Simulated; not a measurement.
# Calculated records

```xyz
19
Lattice="15.257 0.000 0.000 0.000 16.565 0.000 0.000 0.000 2.488" Properties=species:S:1:pos:R:3 subject="The perfect V wire along [111], 19 atoms a period" method="DFT PBE, plane waves, PAW; relaxation of a wire's period; PAW set soft_1 (and 1 further level or step)" program="unnamed code" settings_of_one_run="cutoff 420 eV, 1×1×31 k-mesh, Fermi-Dirac occupations, smearing width 0.05 eV, PAW set soft 1" cost="2 runs, 7.7 min in all on 4 threads of Intel Xeon Platinum 8259CL at 2.50GHz (Skylake/Cascade Lake), shared host (the runs of this entry)" notes="This run has no spin polarisation, although V can carry a moment. Values taken over the cell’s volume include its vacuum." cell_length_pbe="2.488 Å" ballistic_conductance_by_band_crossings_a_lower_bound_pbe="19 G₀"
V     3.401    8.282    0.000
V     5.520   11.934   -0.002
V     7.628    8.282    0.000
V     9.737   11.934   -0.002
V     3.516   10.649    0.714
V     5.518    7.065    0.857
V     7.628    3.541    0.716
V     7.628   10.717    0.854
V     9.739    7.065    0.857
V    11.741   10.649    0.714
V     3.516    5.916    1.774
V     5.518    9.500    1.631
V     7.628    5.848    1.634
V     7.628   13.024    1.773
V     9.739    9.500    1.631
V    11.741    5.916    1.774
V     5.520    4.631    0.002
V     9.737    4.631    0.002
V    11.856    8.282    0.000
```

[Logs are printed without paths, hosts, clocks, repeated set-up lines and the standing remarks that a program may print on its own settings, such as how far it seeks lower states.]

[Hosts, paths, dates, database ids (printed as entryN), source tags and the programs' standing remarks are cut or masked in the printed files.]
